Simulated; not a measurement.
# 5-layer 1T-MgF2 (AA) in a perpendicular field, part 3 of 4

Aim: how the 5-layer 1T-MgF2 (AA) screens a field along its normal, and what the field does to its bands. A positive field points along +c.

Plane-wave DFT, LDA, built-in PAW.

So far, gap on the k-mesh (eV): step 2 (relaxing the slab) 6.96; step 3 (single point, field 0, start network) 6.96; step 4 (atoms held, field 0.05 V/Å) 6.82; step 5 (single point, field -0.05 V/Å) 6.82; step 8 (single point, field 0.3 V/Å) 4.90.

## Step 9: Response, atoms held

This step: plane-wave DFT, LDA, built-in PAW; response to a field along the normal, atoms held.

The dipoles give the slope, and the difference of two potentials shows where the field is screened.

This step gave:

| Quantity | Value |
| --- | --- |
| equivalent conductor thickness p/(ε₀AE) | 10.12 Å |
| distance between the outer atoms | 18.73 Å |

The dipole of the cell by applied field:

```csv
applied field (V/Å),dipole of the cell (e·Å)
-0.050,-0.0222
0.000,0
0.050,0.0222
0.100,0.0444
0.200,0.0889
0.300,0.133
```

Local field over the applied field, running mean. From the potentials at -0.05 and 0.05 V/Å; running mean over 2.5 Å. The local field over applied field by z:

```csv
z (Å),local field over applied field
5,1.000
6,0.996
7,0.944
8,0.742
9,0.533
10,0.434
11,0.539
12,0.586
13,0.545
14,0.437
15,0.511
16,0.584
17,0.565
18,0.450
19,0.480
20,0.578
21,0.576
22,0.473
23,0.455
24,0.568
25,0.582
26,0.503
27,0.438
28,0.584
29,0.806
30,0.971
31,0.998
32,1.000
```

The induced electron density oscillates, so the rows of the table below give means over windows of 1 Å about each position, cut where the curve ends. Its first 14 maxima inside the range that stand out by 2 % of the span (Å: e/Å³ per V/Å): 8.4: 0.00329, 9.1: 9.8e-4, 10.3: 0.00114, 11.0: -3.8e-4, 12.6: 0.00287, 13.4: 9.6e-4, 14.5: 0.00111, 15.1: -2.8e-4, 16.9: 0.00284, 17.6: 8.7e-4, 18.7: 0.00106, 19.4: -2.3e-4, 21.0: 0.00280, 21.7: 8.7e-4. Its first 14 minima: 9.0: 4.2e-4, 9.5: -0.00119, 10.7: -9.5e-4, 11.5: -0.00286, 13.1: 2.7e-4, 13.8: -0.00112, 15.0: -8.7e-4, 15.7: -0.00280, 17.3: 2.3e-4, 18.1: -0.00106, 19.1: -8.7e-4, 19.8: -0.00284, 21.6: 2.8e-4, 22.2: -0.00111.

Electrons, planar mean, per unit field. Induced electron density against z; means over each step:

```csv
z (Å),induced electron density (e/Å³ per V/Å)
5,8.7e-7
6,1.8e-5
7,2.9e-4
8,0.00219
9,7.3e-4
10,6.4e-5
11,-0.00120
12,-1.7e-4
13,0.00138
14,-1.5e-4
15,-4.9e-4
16,-0.00119
17,0.00168
18,-2.0e-4
19,4.9e-5
20,-0.00172
21,0.00176
22,-1.0e-4
23,1.8e-4
24,-0.00172
25,0.00138
26,3.1e-4
27,2.1e-4
28,-0.00167
29,-0.00149
30,-1.4e-4
31,-7.9e-6
32,-4.4e-7
```

The smaller of the gaps on the path and on the k-mesh, counted as 0 under 0.03 eV; in a wide-gap layer a fall can come from a state in the tilted vacuum. The gap by applied field:

```csv
applied field (V/Å),gap (eV)
-0.050,6.82
0.000,6.96
0.050,6.82
0.100,6.52
0.200,5.75
0.300,4.89
```

By hand: between -0.05 and 0.05 V/Å the dipole changes by 0.04445 e·Å, a slope of 0.4445 e·Å²/V. A perfect conductor of thickness t has p = ε₀AEt, so t = 180.95 × 0.4445 / 7.945 = 10.12 Å (e/ε₀ = 180.95 V·Å, A in Å²).

The induced dipole is that of a conductor 10.12 Å thick.

## Step 10: Field on, atoms free, field 0.1 V/Å

This step: plane-wave DFT, LDA, built-in PAW.

Now the atoms may follow the field. A weak field makes forces of meV/Å to tens of meV/Å, so the force tolerance is set well below the usual one.

Input file input.yaml:

```yaml
crystal:
  lattice:
    - [3.0287851106, 0.0, 0.0]
    - [-1.5143925553, 2.6230048484, 0.0]
    - [0.0, 0.0, 36.7250244442]
  atoms:
    - { symbol: F, position: [0.6666666667, 0.3333333333, 0.2450645067] }
    - { symbol: Mg, position: [0.0, 0.0, 0.2701622254] }
    - { symbol: F, position: [0.3333333333, 0.6666666667, 0.2952745188] }
    - { symbol: F, position: [0.6666666667, 0.3333333333, 0.3599280275] }
    - { symbol: Mg, position: [0.0, 0.0, 0.3850425014] }
    - { symbol: F, position: [0.3333333333, 0.6666666667, 0.4101566262] }
    - { symbol: F, position: [0.6666666667, 0.3333333333, 0.4748860956] }
    - { symbol: Mg, position: [0.0, 0.0, 0.5] }
    - { symbol: F, position: [0.3333333333, 0.6666666667, 0.5251139044] }
    - { symbol: F, position: [0.6666666667, 0.3333333333, 0.5898433738] }
    - { symbol: Mg, position: [0.0, 0.0, 0.6149574986] }
    - { symbol: F, position: [0.3333333333, 0.6666666667, 0.6400719725] }
    - { symbol: F, position: [0.6666666667, 0.3333333333, 0.7047254812] }
    - { symbol: Mg, position: [0.0, 0.0, 0.7298377746] }
    - { symbol: F, position: [0.3333333333, 0.6666666667, 0.7549354933] }
kpoints:
  mp_grid: { grid: [12, 12, 1] }
hamiltonian:
  xc: lda
scf:
  occupations: { method: fermi_dirac, width: 0.05 }
  convergence: { dr2_threshold: 1.0e-10 }
efield:
  axis: 3
  dipole_correction: true
  ramp_position: 0.9529
  ramp_width: 0.0942
  amplitude: 0.1
relax:
  f_tol: 0.001
  max_steps: 60
output:
  write_potential: true
  write_density: true
  volumetric_format: npy
```

On the command line:

```console
$ dft run input.yaml --threads 4 --pin off --max-ram 12288MiB --backend cpu --events-out ev --progress --plain --runs-dir out
```

Numbers of over 12 decimals in the logs are rounded to 6 here.

Log:

```text
[...]
Crystal: 15 atoms, lattice volume = 291.763 Å³
Basis set: ecut = 420 eV, 5607 PW (Γ)
Bands: 75, of which v1, the nominal top of the filled ones, is band 60 counted from 1 (59 counted from 0)
Symmetry: 6 space group operations
k-points: 19 of 144 (time reversal used)
[...]
SCF iter   1: F=—  HF=-17475.440879 eV  |F-HF|=—  |Δ(HF+E_count)|=         —  Δρ=8.13e-2  dr2=1.72e1  ethr=3.10e-3  p=0.090 e·Å  D=5.55e-2 V/Å  ΔV_dip=-2.04 eV  dr2_dipole=2.34e-3  V_vac-E_F(+/−)=9.47/8.25 eV  ⟨swp⟩=9.1  Hψ=6766  notcnv=0  defer=10
[...]
SCF iter  11: F=-17469.687304 eV  HF=-17469.687304 eV  |F-HF|=1.67e-10  |Δ(HF+E_count)|=  1.02e-10  Δρ=2.34e-7  dr2=7.90e-11  ethr=1.00e-12  p=0.044 e·Å  D=2.76e-2 V/Å  ΔV_dip=-1.01 eV  dr2_dipole=8.29e-16  V_vac-E_F(+/−)=7.34/5.09 eV  ⟨swp⟩=8.1  Hψ=8134  notcnv=0
SCF 1 converged in 11 iterations: F = -17469.687304 eV  dr2 = 7.90e-11
[...]
relax step   1: F+E_penalty+E_count = -17469.68730387 eV  Δ(F+E_penalty+E_count) = +0.000e0 eV  max|allowed force component| = 8.603e-2 eV/Å  Δτ_max = 0.0000 Å  (11 SCF iters, accepted)
[...]
SCF iter   8: F=-17469.688014 eV  HF=-17469.688014 eV  |F-HF|=6.18e-11  |Δ(HF+E_count)|=  1.09e-10  Δρ=7.09e-8  dr2=8.62e-12  ethr=1.00e-12  p=0.053 e·Å  D=3.31e-2 V/Å  ΔV_dip=-1.22 eV  dr2_dipole=1.05e-15  V_vac-E_F(+/−)=7.24/5.20 eV  ⟨swp⟩=8.0  Hψ=7583  notcnv=0
SCF 2 converged in 8 iterations: F = -17469.688014 eV  dr2 = 8.62e-12
[...]
relax step   2: F+E_penalty+E_count = -17469.68801353 eV  Δ(F+E_penalty+E_count) = -7.097e-4 eV  max|allowed force component| = 5.045e-2 eV/Å  Δτ_max = 0.0027 Å  (8 SCF iters, accepted)
SCF iter   1: F=—  HF=-17469.688630 eV  |F-HF|=—  |Δ(HF+E_count)|=         —  Δρ=1.59e-4  dr2=2.20e-4  ethr=1.75e-6  p=0.053 e·Å  D=3.31e-2 V/Å  ΔV_dip=-1.22 eV  dr2_dipole=2.02e-4  V_vac-E_F(+/−)=7.24/5.20 eV  ⟨swp⟩=2.2  Hψ=2535  notcnv=0  defer=168
[...]
SCF iter   8: F=-17469.688383 eV  HF=-17469.688383 eV  |F-HF|=7.28e-11  |Δ(HF+E_count)|=  9.46e-11  Δρ=9.68e-8  dr2=1.54e-11  ethr=1.00e-12  p=0.066 e·Å  D=4.10e-2 V/Å  ΔV_dip=-1.50 eV  dr2_dipole=7.72e-14  V_vac-E_F(+/−)=7.11/5.35 eV  ⟨swp⟩=8.0  Hψ=7650  notcnv=0
SCF 3 converged in 8 iterations: F = -17469.688383 eV  dr2 = 1.54e-11
relax step   3: F+E_penalty+E_count = -17469.68838303 eV  Δ(F+E_penalty+E_count) = -3.695e-4 eV  max|allowed force component| = 3.153e-4 eV/Å  Δτ_max = 0.0035 Å  (8 SCF iters, accepted)
[...]
the band table was solved once a step of the walk had ended and its energy, with any forces and stress, was formed, with the checks that follow a solve (8276 applications of the Hamiltonian). They found nothing against the state; the energy, forces and stress were not computed again (output.eigenvalues in the input reference)
[...]
SCF converged after 8 iterations
Free energy (F): -17469.688383 eV
[...]
Internal energy: -17469.688383 eV  (E = F + TS)
E sigma→0 (E₀):  -17469.688383 eV
Fermi energy:    0.286542 eV
Dipole field:    D = 0.040952 V/Å  (p = 0.066031 e·Å, saw-weighted, corrected)
Work function:   not extracted (applied field tilts the vacuum); planar V_es + V_field profile in the machine report
[...]
--- Forces (eV/Å), atoms counted from 1 ---
  atom   1  F     -0.00000000    -0.00000000     0.00013790
  atom   2  Mg     0.00000000    -0.00000000    -0.00017418
  atom   3  F      0.00000000     0.00000000    -0.00024150
  atom   4  F      0.00000000    -0.00000000     0.00027144
  atom   5  Mg     0.00000000    -0.00000000     0.00009189
  atom   6  F      0.00000000     0.00000000     0.00006499
  atom   7  F      0.00000000    -0.00000000    -0.00012604
  atom   8  Mg     0.00000000     0.00000000    -0.00007495
  atom   9  F     -0.00000000     0.00000000     0.00020233
  atom  10  F      0.00000000    -0.00000000     0.00001070
  atom  11  Mg     0.00000000    -0.00000000    -0.00023210
  atom  12  F      0.00000000     0.00000000    -0.00019430
  atom  13  F      0.00000000    -0.00000000     0.00031730
  atom  14  Mg     0.00000000    -0.00000000     0.00003226
  atom  15  F      0.00000000     0.00000000    -0.00005550
  max |Σ_I F_I| component: 3.02e-5 eV/Å
--- Band table (eV; the first three rows and the last of 19) ---
  k-point 0: bands = [... 56 lower, -3.7261, -3.7261, -3.5152, -3.2392, 3.5960, 3.9284, 4.3199, 4.8219, ... 11 higher]
  k-point 1: bands = [... 56 lower, -3.7411, -3.6639, -3.4498, -3.2131, 3.8666, 4.1874, 4.5576, 5.0339, ... 11 higher]
  k-point 2: bands = [... 56 lower, -3.7095, -3.5428, -3.3852, -3.1952, 4.5868, 4.8816, 5.2025, 5.6150, ... 11 higher]
  k-point 18: bands = [... 56 lower, -3.7267, -3.7109, -3.5371, -3.5198, 9.3434, 9.5410, 9.7201, 9.9365, ... 11 higher]
--- Relaxed structure (3 steps of the walk, 3 accepted, 0 SCFs on fresh bases) ---
  F+E_penalty+E_count = -17469.68838303 eV   max|allowed force component| = 3.153e-4 eV/Å
  atoms:
    - { symbol: F, position: [0.666667, 0.333333, 0.244957] }
    - { symbol: Mg, position: [0, 0, 0.270192] }
    - { symbol: F, position: [0.333333, 0.666667, 0.295169] }
    - { symbol: F, position: [0.666667, 0.333333, 0.359840] }
    - { symbol: Mg, position: [0, 0, 0.385092] }
    - { symbol: F, position: [0.333333, 0.666667, 0.410071] }
    - { symbol: F, position: [0.666667, 0.333333, 0.474839] }
    - { symbol: Mg, position: [1.4089523450205716e-19, 0, 0.500091] }
    - { symbol: F, position: [0.333333, 0.666667, 0.525069] }
    - { symbol: F, position: [0.666667, 0.333333, 0.589838] }
    - { symbol: Mg, position: [2.0609866834126741e-19, 0, 0.615090] }
    - { symbol: F, position: [0.333333, 0.666667, 0.640069] }
    - { symbol: F, position: [0.666667, 0.333333, 0.704741] }
    - { symbol: Mg, position: [2.3796593713765383e-19, 0, 0.729991] }
    - { symbol: F, position: [0.333333, 0.666667, 0.754954] }
```

Elapsed: 32 s, on 4 threads of Arm Neoverse V1, shared host; peak memory 0.83 GiB; 2.1 min of CPU time.

The steps of the relaxation:

```csv
step,energy less that of the first step (eV),largest force component (eV/Å)
1,0.0000,0.0860
2,-0.0007,0.0504
3,-0.0011,0.0003
```

Forces are held to the 6 operations that the run works with; a distortion that breaks them can't arise in this run.

The relaxed structure:

```xyz
15
Lattice="3.0288 0.0000 0.0000 -1.5144 2.6230 0.0000 0.0000 0.0000 36.7250" Properties=species:S:1:pos:R:3
F     1.5144    0.8743    8.9960
Mg    0.0000    0.0000    9.9228
F     0.0000    1.7487   10.8401
F     1.5144    0.8743   13.2151
Mg    0.0000    0.0000   14.1425
F     0.0000    1.7487   15.0599
F     1.5144    0.8743   17.4385
Mg    0.0000    0.0000   18.3658
F     0.0000    1.7487   19.2832
F     1.5144    0.8743   21.6618
Mg    0.0000    0.0000   22.5892
F     0.0000    1.7487   23.5065
F     1.5144    0.8743   25.8816
Mg    0.0000    0.0000   26.8089
F     0.0000    1.7487   27.7257
```

Numbers from this step:

```yaml
gap_on_the_k_mesh: 6.790 eV
dipole_along_the_normal: 0.06603 e·Å
```

The relaxation took 3 steps and lowered the energy by 0.0011 eV; the largest force on the free atoms ends at 3.2e-4 eV/Å.

The dipole is 0.0660 e·Å, and the gap on the mesh 6.790 eV.

## Step 11: Relaxing in the field, field -0.1 V/Å

The opposite sign, again from the field-free geometry; the difference of the two cancels what relaxes without a field.

input.yaml: that of step 10 with these lines changed.

```diff
@@ -33,3 +33,3 @@
   ramp_width: 0.0942
-  amplitude: 0.1
+  amplitude: -0.1
 relax:
```

Log:

```text
[...]
Crystal: 15 atoms, lattice volume = 291.763 Å³
Basis set: ecut = 420 eV, 5607 PW (Γ)
Bands: 75, of which v1, the nominal top of the filled ones, is band 60 counted from 1 (59 counted from 0)
Symmetry: 6 space group operations
k-points: 19 of 144 (time reversal used)
[...]
- { symbol: Mg, position: [-1.4091879307530845e-19, 0, 0.499909] }
    - { symbol: F, position: [0.333333, 0.666667, 0.525161] }
    - { symbol: F, position: [0.666667, 0.333333, 0.589929] }
    - { symbol: Mg, position: [0, 0, 0.614908] }
    - { symbol: F, position: [0.333333, 0.666667, 0.640160] }
    - { symbol: F, position: [0.666667, 0.333333, 0.704831] }
    - { symbol: Mg, position: [0, 0, 0.729808] }
    - { symbol: F, position: [0.333333, 0.666667, 0.755043] }
[key lines of the parts left out:]
SCF converged after 8 iterations
Free energy (F): -17469.688383 eV
Fermi energy:    0.286542 eV
Dipole field:    D = -0.040952 V/Å  (p = -0.066031 e·Å, saw-weighted, corrected)
```

The job ended after 33 s (4 threads; peak memory 0.83 GiB; 2.1 min of CPU time).

Step by step:

```csv
step,energy less that of the first step (eV),largest force component (eV/Å)
1,0.0000,0.0860
2,-0.0007,0.0504
3,-0.0011,0.0003
```

Forces are held to the 6 operations that the run works with; a distortion that breaks them can't arise in this run.

Final coordinates:

```cif
data_structure
_symmetry_space_group_name_H-M 'P 1'
_symmetry_Int_Tables_number 1
_cell_length_a 3.0288
_cell_length_b 3.0288
_cell_length_c 36.7250
_cell_angle_alpha 90.000
_cell_angle_beta 90.000
_cell_angle_gamma 120.000
_cell_volume 291.76
loop_
_atom_site_label
_atom_site_type_symbol
_atom_site_fract_x
_atom_site_fract_y
_atom_site_fract_z
_atom_site_occupancy
F1 F 0.66667 0.33333 0.24505 1
Mg2 Mg 0.00000 0.00000 0.27001 1
F3 F 0.33333 0.66667 0.29526 1
F4 F 0.66667 0.33333 0.35993 1
Mg5 Mg 0.00000 0.00000 0.38491 1
F6 F 0.33333 0.66667 0.41016 1
F7 F 0.66667 0.33333 0.47493 1
Mg8 Mg 0.00000 0.00000 0.49991 1
F9 F 0.33333 0.66667 0.52516 1
F10 F 0.66667 0.33333 0.58993 1
Mg11 Mg 0.00000 0.00000 0.61491 1
F12 F 0.33333 0.66667 0.64016 1
F13 F 0.66667 0.33333 0.70483 1
Mg14 Mg 0.00000 0.00000 0.72981 1
F15 F 0.33333 0.66667 0.75504 1
```

Numbers from this step:

| Property | Result |
| --- | --- |
| dipole along the normal | -0.06603 e·Å |

The relaxation took 3 steps and lowered the energy by 0.0011 eV; the largest force on the free atoms ends at 3.2e-4 eV/Å.

The dipole is -0.0660 e·Å, and the gap on the mesh 6.790 eV.

## Step 12: Response, atoms relaxed

This step: plane-wave DFT, LDA, built-in PAW; response to a field along the normal, atoms relaxed.

The same analysis on the two relaxed runs holds the ionic part too; their mesh is coarser, so small differences from the held value can come from that.

Numbers from this step:

| Property | Result |
| --- | --- |
| equivalent conductor thickness p/(ε₀AE) | 15.04 Å |

The dipole of the cell by applied field:

```csv
applied field (V/Å),dipole of the cell (e·Å)
-0.1000,-0.0660
0.1000,0.0660
```

The local field over applied field oscillates, so the rows of the table below give means over windows of 1 Å about each position, cut where the curve ends. Its first 14 maxima inside the range that stand out by 2 % of the span (Å: value): 8.1: 0.921, 10.0: 0.176, 11.8: 0.741, 12.3: 0.745, 14.1: 0.183, 15.9: 0.740, 16.6: 0.744, 18.4: 0.186, 20.1: 0.744, 20.9: 0.740, 22.6: 0.183, 24.4: 0.745, 25.0: 0.741, 26.7: 0.176. Its first 14 minima: 7.5: 0.806, 9.1: -0.107, 10.7: -0.119, 12.0: 0.700, 13.4: -0.123, 14.8: -0.114, 16.3: 0.700, 17.6: -0.121, 19.1: -0.121, 20.4: 0.700, 21.9: -0.114, 23.4: -0.123, 24.7: 0.700, 26.0: -0.119.

Local field over the applied field, running mean. From the potentials at -0.1 and 0.1 V/Å; running mean over 2.5 Å. The local field over applied field by z; means over each step:

```csv
z (Å),local field over applied field
5,1.000
6,0.994
7,0.897
8,0.846
9,0.114
10,0.0993
11,0.182
12,0.720
13,0.225
14,0.0955
15,0.0570
16,0.681
17,0.411
18,0.0474
19,0.00988
20,0.596
21,0.567
22,0.0100
23,0.0330
24,0.453
25,0.666
26,0.0380
27,0.0841
28,0.346
29,0.850
30,0.945
31,0.997
32,1.000
```

The induced electron density oscillates, so the rows of the table below give means over windows of 1 Å about each position, cut where the curve ends. Its maxima inside the range that stand out by 2 % of the span (Å: e/Å³ per V/Å): 8.7: 0.0345, 10.1: 0.137, 12.9: 0.0350, 14.4: 0.143, 17.2: 0.0339, 18.7: 0.142, 21.3: 0.0345, 22.9: 0.138, 25.6: 0.0349, 27.0: 0.138. Its minima: 9.7: -0.138, 11.2: -0.0349, 13.8: -0.138, 15.4: -0.0345, 18.1: -0.142, 19.5: -0.0339, 22.3: -0.143, 23.8: -0.0350, 26.6: -0.137, 28.1: -0.0345.

Electrons, planar mean, per unit field. The induced electron density by z; means over each step:

```csv
z (Å),induced electron density (e/Å³ per V/Å)
5,8.3e-7
6,1.8e-5
7,3.3e-4
8,0.00723
9,-0.0148
10,0.0146
11,-0.00278
12,-7.7e-4
13,0.00776
14,-0.0254
15,0.0233
16,-0.00725
17,0.0171
18,-0.0605
19,0.0576
20,-0.0147
21,0.0159
22,-0.0626
23,0.0647
24,-0.0177
25,0.00902
26,-0.0321
27,0.0350
28,-0.0109
29,-0.00284
30,-1.5e-4
31,-7.7e-6
```

The induced dipole is that of a conductor 15.04 Å thick.

(Part 3 of 4 ends here.)

[Logs are printed without paths, hosts, clocks, repeated set-up lines and the standing remarks that a program may print on its own settings, such as how far it seeks lower states.]

[Hosts, paths, dates, database ids (printed as entryN), source tags and the programs' standing remarks are cut or masked in the printed files.]

[Maps of the electrostatic potential energy from the program leave out the sawtooth potential of an applied field or a dipole correction, so their vacuum need not be flat; planar profiles and work functions include it.]
